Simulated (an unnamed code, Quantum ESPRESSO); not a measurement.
# Na chain with one bond drawn out by 0.6 Å: convergence of pwcond's basis, part 2 of 4

How small a basis still gives the transmission? The junction: Na chain with one bond drawn out by 0.6 Å.

Quantum ESPRESSO 7.5; plane-wave DFT, PBE, GBRV ultrasoft pseudopotentials; cross-check by the unnamed code with PAW datasets.

So far. Step 2 (Self-consistent run): The run needed 12 iterations to bring the estimated error under 1e-07 Ry; the largest force on any atom, held or free, is 0.16 eV/Å.

### 3. The same in the unnamed code

As a check, the same structure is run in the unnamed code.

Level of this step: plane-wave DFT, PBE, unnamed-code PAW (unnamed code).

The input, input.yaml:

```yaml
crystal:
  lattice:
    - [7.5, 0.0, 0.0]
    - [0.0, 7.5, 0.0]
    - [0.0, 0.0, 40.2]
  atoms:
    - { symbol: Na, position: [0.5, 0.5, 0.0] }
    - { symbol: Na, position: [0.5, 0.5, 0.0820895522] }
    - { symbol: Na, position: [0.5, 0.5, 0.1641791045] }
    - { symbol: Na, position: [0.5, 0.5, 0.2462686567] }
    - { symbol: Na, position: [0.5, 0.5, 0.328358209] }
    - { symbol: Na, position: [0.5, 0.5, 0.4104477612] }
    - { symbol: Na, position: [0.5, 0.5, 0.5074626866] }
    - { symbol: Na, position: [0.5, 0.5, 0.5895522388] }
    - { symbol: Na, position: [0.5, 0.5, 0.671641791] }
    - { symbol: Na, position: [0.5, 0.5, 0.7537313433] }
    - { symbol: Na, position: [0.5, 0.5, 0.8358208955] }
    - { symbol: Na, position: [0.5, 0.5, 0.9179104478] }
kpoints:
  mp_grid: { grid: [1, 1, 4] }
hamiltonian:
  xc: pbe
scf:
  occupations: { method: fermi_dirac, width: 0.1 }
  convergence: { dr2_threshold: 1.0e-08 }
output:
  transmission:
    leads: [[0, 1]]
    e_range: [-2.0, 2.0]
    de: 0.05
    kmesh: [1, 1]
    reduced_basis: true
  write_potential: true
  write_density: true
  volumetric_format: npy
```

The run is started by

```console
$ dft run input.yaml --threads 4 --pin off --max-ram 8192MiB --backend cpu --events-out ev --progress --plain --runs-dir out
```

Numbers of over 12 decimals in the logs are rounded to 6 here.

The program printed:

```text
Engine: dft, aarch64-unknown-linux-gnu
Pseudopotentials: kind: paw
Pseudopotential: Na, paw, valence charge 9, recommended cutoff 420 eV (normal), Na.paw
Functional definition: PBE
  parameter kappa = 0.804
  parameter beta = 0.066725
  exchange = pbe_x(kappa = kappa, mu = beta*pi^2/3)
  correlation = pbe_c(beta = beta)
Crystal: 12 atoms, lattice volume = 2261.250 Å³
Basis set: ecut = 420 eV, 44231 PW (Γ)
Bands: 66, of which v1, the nominal top of the filled ones, is band 54 counted from 1 (53 counted from 0)
Symmetry: 16 space group operations
Space group: P4/mmm (ITA 123), of the structure as read, at distance tolerance 1.3e-4 Å
k-points: 3 of 4
Non-local potential: Na, projectors of the file, l = 0: 3, l = 1: 2, l = 2: 1
PAW form: soft (Blöchl's): semilocal exchange-correlation on the pseudo side does not see the compensation charge
PAW one-centre angular grid: Na, 110 points (default); XC on 64 Gauss nodes
Initial density: superposition of atomic densities (neutral atoms: chi_scale 0, normalization atom), corrected by the library's trained network
Initial wavefunctions: pseudopotential atomic-orbital guess
Functional: x = pbe(κ = 0.804, μ = 0.219515), c = pbe(β = 0.066725)
SCF iter   1: F=—  HF=-17831.382005 eV  |F-HF|=—  |Δ(HF+E_count)|=         —  Δρ=9.41e-4  dr2=2.13e-1  ethr=1.77e-3  ⟨swp⟩=9.0  Hψ=870  notcnv=0
preconditioner: auto → LDOS  [metal: Δε(μ)=0.036 eV  Ē_g=2.236 eV  σ=0.100 eV  W_gap=0.09  n_scr=156 (ndim 8)  ℏωp=2.7 eV  f_vac=0.571  D(μ)=7.21/eV (n_scr^D=8)  β→1.0]
SCF iter   2: F=—  HF=-17831.390991 eV  |F-HF|=—  |Δ(HF+E_count)|=   8.99e-3  Δρ=3.87e-4  dr2=2.10e-2  ethr=1.97e-4  ⟨swp⟩=2.0  Hψ=282  notcnv=0
SCF iter   3: F=—  HF=-17831.391339 eV  |F-HF|=—  |Δ(HF+E_count)|=   3.48e-4  Δρ=2.20e-4  dr2=1.28e-3  ethr=1.94e-5  ⟨swp⟩=2.0  Hψ=218  notcnv=0
SCF iter   4: F=—  HF=-17831.391262 eV  |F-HF|=—  |Δ(HF+E_count)|=   7.77e-5  Δρ=1.17e-4  dr2=1.90e-4  ethr=1.19e-6  ⟨swp⟩=2.0  Hψ=366  notcnv=0
SCF iter   5: F=—  HF=-17831.391257 eV  |F-HF|=—  |Δ(HF+E_count)|=   4.23e-6  Δρ=1.25e-5  dr2=1.12e-5  ethr=1.76e-7  ⟨swp⟩=2.0  Hψ=362  notcnv=0
SCF iter   6: F=—  HF=-17831.391301 eV  |F-HF|=—  |Δ(HF+E_count)|=   4.37e-5  Δρ=4.52e-6  dr2=1.28e-6  ethr=1.04e-8  ⟨swp⟩=3.0  Hψ=227  notcnv=0
SCF iter   7: F=—  HF=-17831.391007 eV  |F-HF|=—  |Δ(HF+E_count)|=   2.94e-4  Δρ=9.07e-7  dr2=6.81e-8  ethr=1.18e-9  ⟨swp⟩=4.0  Hψ=388  notcnv=0
SCF iter   8: F=-17831.391007 eV  HF=-17831.391007 eV  |F-HF|=6.69e-9  |Δ(HF+E_count)|=   5.18e-7  Δρ=3.08e-7  dr2=7.78e-9  ethr=9.26e-12  ⟨swp⟩=47.0  Hψ=912  notcnv=0
SCF 1 converged in 8 iterations: F = -17831.391007 eV  dr2 = 7.78e-9
  greatest PAW one-centre occupation: 0.999 electrons in one spin orbital (limit 2), on the Na atom at site 7 (counted from 0), in its partial waves of l = 0
transmission: 51 of 306 steps passed
transmission: 102 of 306 steps passed
[...]
transmission: 306 of 306 steps passed
WARN: The input density's exchange-correlation potential varies sharply where the density is thin. Do not read a vacuum level from v_tot or v_xc, or from such a field of the output density. On a cell that repeats whose density bears no net charge and no dipole along the vacuum's axis use v_es (v_loc + v_h of the components); under efield.dipole_correction with no amplitude use v_es + v_field, which holds any external [...]
SCF converged after 8 iterations
Free energy (F): -17831.391007 eV
Harris-Foulkes:  -17831.391007 eV  (|F-HF|=6.69e-9)
Internal energy: -17831.150914 eV  (E = F + TS)
E sigma→0 (E₀):  -17831.270961 eV
Entropy (-TS):   -0.240093 eV (-20.008 meV/atom)
Fermi energy:    -2.200123 eV
--- Per-component energies (eV) ---
  E_band       = -3355.963985
  E_kinetic    = 1432.582432
  E_local      = -23817.922050  (includes V_loc(G=0)·N_el)
  E_nonlocal   = 1380.412176
  E_hartree    = 9353.578119
  E_xc         = -449.398102
  E_vxc        = -576.909391  (∫ρ·V_xc dr)
  E_paw        = -3158.704372  (= ΣΔE_a)
  E_vpaw       = -481.283403  (= ΣTr[D̂ρ^β])
  E_aug_tail   = -0.000385  (compensation charges beyond the density's cutoff)
  E_ewald      = -2571.698733
  E_smearing   = -0.240093  (= −TS)
  E_closure    = 0.000000  (closes the sum)
  Σ components = -17831.391007   (vs F -17831.391007, Δ=0.00e0)
--- Band table (eV) ---
  k-point 0: bands = [... 50 lower, -2.9480, -2.7017, -2.6597, -2.2285, -2.1918, -1.5801, -1.5430, -0.7610, ... 8 higher]
  k-point 1: bands = [... 50 lower, -2.9133, -2.7694, -2.5797, -2.3446, -2.0644, -1.7395, -1.3732, -0.9697, ... 8 higher]
  k-point 2: bands = [... 50 lower, -2.8692, -2.8259, -2.4874, -2.4488, -1.9280, -1.8869, -1.1889, -1.1629, ... 8 higher]
--- Transmission ---
  basis      : 497 plane waves across, 51 finite elements along
  points     : 1, standing for a mesh of 1 x 1
  energies   : 81 from -2.000000 to 2.000000 eV about the Fermi level, 0.050000 eV apart; the leads are filled to 0.000000 eV, and channels, transmission and decay are at 0.000000 eV
  crystal 0  : Na1, at the sites [0, 1], period 3.3000 Å, over 39.60 Å; its Hamiltonian steps by up to 1.0 meV
    offset         : up to 0.0000 Å between an atom of the period and one for which it stands
    channels       : 1.000000e0 a spin
    conductance    : none, the energies end too early or step too widely for 300 K: set another output.transmission.e_range or a lower de, or, where they end at an eighth of basis.ecutwfc, a higher one
  junction   : crystal 0 to crystal 0, -1.65 to 35.25 Å
    transmission   : 9.586808e-1 a spin
    error estimate : 8.980414e-6 a spin from the reduction of the transverse basis, at the most 1.488710e-5 at -0.850000 eV
    conductance    : none, the energies end too early or step too widely for 300 K: set another output.transmission.e_range or a lower de, or, where they end at an eighth of basis.ecutwfc, a higher one
```

Elapsed: 31 s, on 4 threads of Arm Neoverse V2, shared host; peak memory 2.4 GiB.

Read from the output:

```
free energy                                  : -17831.3910 eV
energy at zero smearing                      : -17831.2710 eV
smearing term TS                             : 0.2401 eV
Fermi energy                                 : -2.200 eV
symmetry operations                          : 16
transmission at the Fermi level, one spin    : 0.9587
lead channels at the Fermi level, one spin   : 1
step of the lead's Hamiltonian over a period : 1 meV
```

Per spin. Table of transmission by energy, zero at the Fermi level:

energy (eV), transmission and a bar:
```
    -2.00      0.000 
    -1.85      0.000 
    -1.70      0.000 
    -1.60      0.000 
    -1.45      0.000 
    -1.30      0.000 
    -1.15      0.000 
    -1.05      0.000 
    -0.90      0.000 
    -0.75      0.663 ####################
    -0.60      0.828 #########################
    -0.50      0.877 ##########################
    -0.35      0.919 ############################
    -0.20      0.945 ############################
    -0.05      0.957 #############################
     0.00      0.959 #############################
     0.05      0.960 #############################
     0.20      0.960 #############################
     0.35      0.962 #############################
     0.50      0.968 #############################
     0.60      0.973 #############################
     0.75      0.980 #############################
     0.90      0.986 ##############################
     1.05      0.991 ##############################
     1.15      0.993 ##############################
     1.30      0.997 ##############################
     1.45      0.999 ##############################
     1.55      1.000 ##############################
     1.60      1.000 ##############################
     1.70      0.999 ##############################
     1.85      0.991 ##############################
     2.00      0.961 #############################
```

Per spin. Open channels against energy, zero at the Fermi level:

energy (eV), open channels and a bar:
```
    -2.00       0.00 
    -1.90       0.00 
    -1.80       0.00 
    -1.70       0.00 
    -1.55       0.00 
    -1.45       0.00 
    -1.35       0.00 
    -1.25       0.00 
    -1.15       0.00 
    -1.05       0.00 
    -0.90       0.00 
    -0.80       1.00 ##############################
    -0.70       1.00 ##############################
    -0.60       1.00 ##############################
    -0.50       1.00 ##############################
    -0.40       1.00 ##############################
    -0.25       1.00 ##############################
    -0.15       1.00 ##############################
    -0.05       1.00 ##############################
     0.00       1.00 ##############################
     0.05       1.00 ##############################
     0.15       1.00 ##############################
     0.25       1.00 ##############################
     0.40       1.00 ##############################
     0.50       1.00 ##############################
     0.60       1.00 ##############################
     0.70       1.00 ##############################
     0.80       1.00 ##############################
     0.90       1.00 ##############################
     1.05       1.00 ##############################
     1.15       1.00 ##############################
     1.25       1.00 ##############################
     1.35       1.00 ##############################
     1.45       1.00 ##############################
     1.55       1.00 ##############################
     1.70       1.00 ##############################
     1.80       1.00 ##############################
     1.90       1.00 ##############################
     2.00       1.00 ##############################
```

### 4. Transmission with pwcond.x: ewind 6 Ry, epsproj 1e-07, nz1 11

prefixt takes both regions from one run: the lead from 0 to bdl, the scattering region from bdl to bds (units of alat). ikind = 1 puts the same lead on both sides. The program's T_tot counts both spins in a run without spin; the tables below give T per spin.

The input, w6_p1e-07_n11.in:

```
&inputcond
  outdir = './out'
  prefixt = 'scf'
  tran_file = 'w6_p1e-07_n11.dat'
  bdl = 0.8800000000
  bds = 5.3600000000
  ikind = 1
  ewind = 6.0
  epsproj = 1e-07
  nz1 = 11
  energy0 = 2.0
  denergy = -0.1
/
1
  0.00000000 0.00000000 1.00000000
41
```

The run is started by

```console
$ OMP_NUM_THREADS=1 mpirun -n 4 pwcond.x -in w6_p1e-07_n11.in > w6_p1e-07_n11.out
```

The program printed:

```text
[banner, memory and clock lines left out]
Program PWCOND v.7.5 starts

          URL

     ./out/scf.save/

     IMPORTANT: XC functional enforced from input :
     Exchange-correlation= PBE
                           (   1   4   3   4   0   0   0)
     Any further DFT definition will be discarded
     Please, verify this is what you really want

     Reading collected, re-writing distributed wavefunctions

===== INPUT FILE containing all the regions =====

     GEOMETRY:

     lattice parameter (alat)  =      14.1729  a.u.
     the volume                =   15259.6714 (a.u.)^3
     the cross section         =     200.8724 (a.u.)^2
     l of the unit cell        =       5.3600 (alat)
     number of atoms/cell      =           12
     number of atomic types    =            1

     crystal axes: (cart. coord. in units of alat)
               a(1) = (  1.0000  0.0000  0.0000 )
               a(2) = (  0.0000  1.0000  0.0000 )
               a(3) = (  0.0000  0.0000  5.3600 )

   Cartesian axes

     site n.     atom                  positions (alat units)
          1        Na     tau(  1)=(  0.5000  0.5000  5.3600  )
          2        Na     tau(  2)=(  0.5000  0.5000  0.4400  )
          3        Na     tau(  3)=(  0.5000  0.5000  0.8800  )
          4        Na     tau(  4)=(  0.5000  0.5000  1.3200  )
          5        Na     tau(  5)=(  0.5000  0.5000  1.7600  )
          6        Na     tau(  6)=(  0.5000  0.5000  2.2000  )
          7        Na     tau(  7)=(  0.5000  0.5000  2.7200  )
          8        Na     tau(  8)=(  0.5000  0.5000  3.1600  )
          9        Na     tau(  9)=(  0.5000  0.5000  3.6000  )
         10        Na     tau( 10)=(  0.5000  0.5000  4.0400  )
         11        Na     tau( 11)=(  0.5000  0.5000  4.4800  )
         12        Na     tau( 12)=(  0.5000  0.5000  4.9200  )

     nr1s                      =           54
     nr2s                      =           54
     nr3s                      =          288
     nr1sx                     =           54
     nr2sx                     =           54
     nr3sx                     =          288
     nr1                       =           60
     nr2                       =           60
     nr3                       =          320
     nr1x                      =           60
     nr2x                      =           60
     nr3x                      =          320

 _______________________________
  Radii of nonlocal spheres:

     type       ibeta     ang. mom.          radius (alat units)
       Na         1         0                    0.1424
       Na         2         0                    0.1424
       Na         3         1                    0.1424
       Na         4         1                    0.1424
       Na         5         2                    0.1424
----- General information -----

--- T calc. with identical leads (ikind=1) ---

[...]
134        1       3        1        2   taunew( 134)=(  0.5000  0.5000  4.4800)
      135        1       3        1        3   taunew( 135)=(  0.5000  0.5000  4.4800)
      136        1       4        1        1   taunew( 136)=(  0.5000  0.5000  4.4800)
      137        1       4        1        2   taunew( 137)=(  0.5000  0.5000  4.4800)
      138        1       4        1        3   taunew( 138)=(  0.5000  0.5000  4.4800)
      139        1       5        2        1   taunew( 139)=(  0.5000  0.5000  4.4800)
      140        1       5        2        2   taunew( 140)=(  0.5000  0.5000  4.4800)
      141        1       5        2        3   taunew( 141)=(  0.5000  0.5000  4.4800)
      142        1       5        2        4   taunew( 142)=(  0.5000  0.5000  4.4800)
      143        1       5        2        5   taunew( 143)=(  0.5000  0.5000  4.4800)
 ngper, shell number =          545          70
 ngper, n2d =          545         545
---  E-Ef =    2.0000000  k =    0.0000000   0.0000000
---  ie =          1  ik =          1
 Nchannels of the left tip =            1
 Right moving states:
   k1(2pi/a)   k2(2pi/a)   E-Ef (eV)
  -0.0688279  -0.0000023   2.0000000
 Left moving states:
   k1(2pi/a)   k2(2pi/a)   E-Ef (eV)
   0.0688279  -0.0000023   2.0000000

 to transmit
 Band j to band i transmissions and reflections:
    j         i     |T_ij|^2    |R_ij|^2

    1 -->     1     0.96680     0.03320
   Total T_j, R_j =    0.96680  0.03320

E-Ef(ev), T(x2 spins) =    2.0000000   1.9335904
---  E-Ef =    1.9000000  k =    0.0000000   0.0000000
---  ie =          2  ik =          1
 Nchannels of the left tip =            1
 Right moving states:
   k1(2pi/a)   k2(2pi/a)   E-Ef (eV)
  -0.0893841  -0.0000023   1.9000000
 Left moving states:
   k1(2pi/a)   k2(2pi/a)   E-Ef (eV)
   0.0893841  -0.0000023   1.9000000

 to transmit
 Band j to band i transmissions and reflections:
    j         i     |T_ij|^2    |R_ij|^2

    1 -->     1     0.98738     0.01262
   Total T_j, R_j =    0.98738  0.01262

E-Ef(ev), T(x2 spins) =    1.9000000   1.9747609
---  E-Ef =    1.8000000  k =    0.0000000   0.0000000
---  ie =          3  ik =          1
 Nchannels of the left tip =            1
 Right moving states:
   k1(2pi/a)   k2(2pi/a)   E-Ef (eV)
  -0.1088483  -0.0000023   1.8000000
 Left moving states:
   k1(2pi/a)   k2(2pi/a)   E-Ef (eV)
   0.1088483  -0.0000023   1.8000000

 to transmit
 Band j to band i transmissions and reflections:
    j         i     |T_ij|^2    |R_ij|^2

    1 -->     1     0.99563     0.00437
   Total T_j, R_j =    0.99563  0.00437

E-Ef(ev), T(x2 spins) =    1.8000000   1.9912667
[... further energies and points left out ...]
---  E-Ef =   -0.9000000  k =    0.0000000   0.0000000
---  ie =         30  ik =          1
 Nchannels of the left tip =            0
 Right moving states:
   k1(2pi/a)   k2(2pi/a)   E-Ef (eV)
 Left moving states:
   k1(2pi/a)   k2(2pi/a)   E-Ef (eV)

 to transmit
          E-Ef(ev), T =   -0.9000000   0.0000000
---  E-Ef =   -1.0000000  k =    0.0000000   0.0000000
---  ie =         31  ik =          1
 Nchannels of the left tip =            0
 Right moving states:
   k1(2pi/a)   k2(2pi/a)   E-Ef (eV)
 Left moving states:
   k1(2pi/a)   k2(2pi/a)   E-Ef (eV)

 to transmit
          E-Ef(ev), T =   -1.0000000   0.0000000
---  E-Ef =   -1.1000000  k =    0.0000000   0.0000000
---  ie =         32  ik =          1
 Nchannels of the left tip =            0
 Right moving states:
   k1(2pi/a)   k2(2pi/a)   E-Ef (eV)
 Left moving states:
   k1(2pi/a)   k2(2pi/a)   E-Ef (eV)
```

The run was cut off at its time limit.

### 5. The open system

The input, w4_p1e-05_n7.in:

```
&inputcond
  outdir = './out'
  prefixt = 'scf'
  tran_file = 'w4_p1e-05_n7.dat'
  bdl = 0.8800000000
  bds = 5.3600000000
  ikind = 1
  ewind = 4.0
  epsproj = 1e-05
  nz1 = 7
  energy0 = 2.0
  denergy = -0.1
/
1
  0.00000000 0.00000000 1.00000000
41
```

The run is started by

```console
$ OMP_NUM_THREADS=1 mpirun -n 4 pwcond.x -in w4_p1e-05_n7.in > w4_p1e-05_n7.out
```

The program printed:

```text
[banner, memory and clock lines left out]
Program PWCOND v.7.5 starts
[citation notice left out]

[...]
./out/scf.save/

     IMPORTANT: XC functional enforced from input :
     Exchange-correlation= PBE
                           (   1   4   3   4   0   0   0)
     Any further DFT definition will be discarded
     Please, verify this is what you really want

     Reading collected, re-writing distributed wavefunctions

===== INPUT FILE containing all the regions =====

     GEOMETRY:

     lattice parameter (alat)  =      14.1729  a.u.
[...]
T_tot    -0.30000      0.18443E+01
   T_tot    -0.40000      0.17984E+01
   T_tot    -0.50000      0.17302E+01
   T_tot    -0.60000      0.16263E+01
   T_tot    -0.70000      0.14363E+01
   T_tot    -0.80000      0.98800E+00
   T_tot    -0.90000      0.00000E+00
   T_tot    -1.00000      0.00000E+00
   T_tot    -1.10000      0.00000E+00
   T_tot    -1.20000      0.00000E+00
   T_tot    -1.30000      0.00000E+00
   T_tot    -1.40000      0.00000E+00
   T_tot    -1.50000      0.00000E+00
   T_tot    -1.60000      0.00000E+00
   T_tot    -1.70000      0.00000E+00
   T_tot    -1.80000      0.00000E+00
   T_tot    -1.90000      0.00000E+00
   T_tot    -2.00000      0.00000E+00

[...]
```

The run finished, but its numbers are not taken as the system's. The fault: a transmission that the second code doesn't bear out within a factor of two.

(Part 2 of 4 ends here.)

[Logs are printed without paths, hosts, clocks, repeated set-up lines and the standing remarks that a program may print on its own settings, such as how far it seeks lower states.]

[Hosts, paths, dates, database ids (printed as entryN), source tags and the programs' standing remarks are cut or masked in the printed files.]

[Maps of the electrostatic potential energy from the unnamed code leave out the sawtooth potential of an applied field or a dipole correction, so their vacuum need not be flat; planar profiles and work functions include it.]
